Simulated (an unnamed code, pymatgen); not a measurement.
# What does FeTe₄Pb₃ look like in a diffractometer?

Space group R3m (no. 160), a = 4.3277 Å, c = 55.5148 Å.

| site | atom | x | y | z |
| --- | --- | --- | --- | --- |
| 3a | Pb | 1/3 | 2/3 | 0.1544 |
| 3a | Pb | 0 | 0 | 0.2476 |
| 3a | Pb | 0 | 0 | 0.0069 |
| 3a | Te | 2/3 | 1/3 | 0.0374 |
| 3a | Te | 1/3 | 2/3 | 0.0924 |
| 3a | Te | 0 | 0 | 0.1848 |
| 3a | Te | 2/3 | 1/3 | 0.2779 |
| 3a | Fe | 2/3 | 1/3 | 0.0833 |

The structure is made up (other elements in a known structure type) and was relaxed with DFT (PBEsol) in that symmetry; it need not be stable.

Give the powder pattern for neutrons of λ = 2.52 Å, 2θ from 0° to 80° (lines of intensity 2 or more; isotropic B of 0.94 Å² (Pb), 1.25 Å² (Te) and 1.45 Å² (Fe)).

| 2θ (°) | d (Å) | I | hkl |
| --- | --- | --- | --- |
| 7.809 | 18.5049 | 14.8 | 003 |
| 15.654 | 9.2525 | 2.1 | 006 |
| 23.574 | 6.1683 | 2.7 | 009 |
| 31.609 | 4.6262 | 26.9 | 0 0 12 |
| 39.809 | 3.7010 | 4.4 | 0 0 15 |
| 40.759 | 3.6183 | 100.0 | 104 |
| 43.659 | 3.3885 | 2.7 | 107 |
| 44.927 | 3.2976 | 11.1 | 018 |
| 48.226 | 3.0842 | 2.2 | 0 0 18 |
| 53.142 | 2.8169 | 19.8 | 1 0 13 |
| 56.931 | 2.6436 | 4.7 | 0 0 21 |
| 59.323 | 2.5461 | 41.1 | 1 0 16 |
| 61.562 | 2.4621 | 27.9 | 0 1 17 |
| 66.011 | 2.3131 | 2.5 | 0 0 24 |
| 66.295 | 2.3043 | 9.7 | 1 0 19 |
| 68.787 | 2.2306 | 16.7 | 0 1 20 |
| 71.225 | 2.1638 | 68.8 | 110 |
| 74.020 | 2.0932 | 5.3 | 1 0 22 |
| 76.208 | 2.0418 | 2.1 | 119 |
| 76.766 | 2.0293 | 5.8 | 0 1 23 |

The strongest lines are 104 at 40.76°, 110 at 71.22° and 1 0 16 at 59.32°. Calculated with pymatgen: kinematic powder neutron diffraction, constant wavelength, bound coherent scattering lengths of natural elements, Lorentz factor 1/(sin² θ cos θ), nuclear scattering alone. In this Laue class inequivalent planes fall at the same angle; a line is named by one strong member, which may differ between radiations.

Intensity goes as |F|² × multiplicity × Lorentz factor, with F = Σ b exp(−B s²) × Σ exp 2πi(hx + ky + lz) over the elements, s = sin θ/λ (b in fm):

| hkl | s (Å⁻¹) | Pb: b·T × phase sum | Te: b·T × phase sum | Fe: b·T × phase sum | abs F | m | L | I |
| --- | --- | --- | --- | --- | --- | --- | --- | --- |
| 104 | 0.138 | 9.24 × (8.81-0.57i) | 5.66 × (0.65-11.56i) | 9.19 × (3.00) | 133.1 | 6 | 8.8 | 100.0 |
| 107 | 0.148 | 9.21 × (-0.03-0.55i) | 5.64 × (2.58-0.74i) | 9.16 × (0.01+3.00i) | 23.2 | 6 | 7.8 | 2.7 |
| 0 1 17 | 0.203 | 9.05 × (2.21+7.81i) | 5.51 × (7.90+5.78i) | 8.90 × (-0.01-3.00i) | 98.8 | 6 | 4.4 | 27.9 |

For 104, |F| is 74 % of what all atoms in phase would give; for 107 it is 13 %.

Wall times of the underlying runs (FeTe4Pb3), all on 4 threads of Arm Neoverse V1, shared host:

| program | run | level | atoms | k-mesh | cutoff | wall time |
| --- | --- | --- | --- | --- | --- | --- |
| pymatgen | neutron powder pattern | – | – | – | – | 1.6 s |
| unnamed code | cell relaxation | PBEsol, spin-polarised | 8 | 7×7×7 | 420 eV | 18 min |

[A formula made up here can match a known compound.]
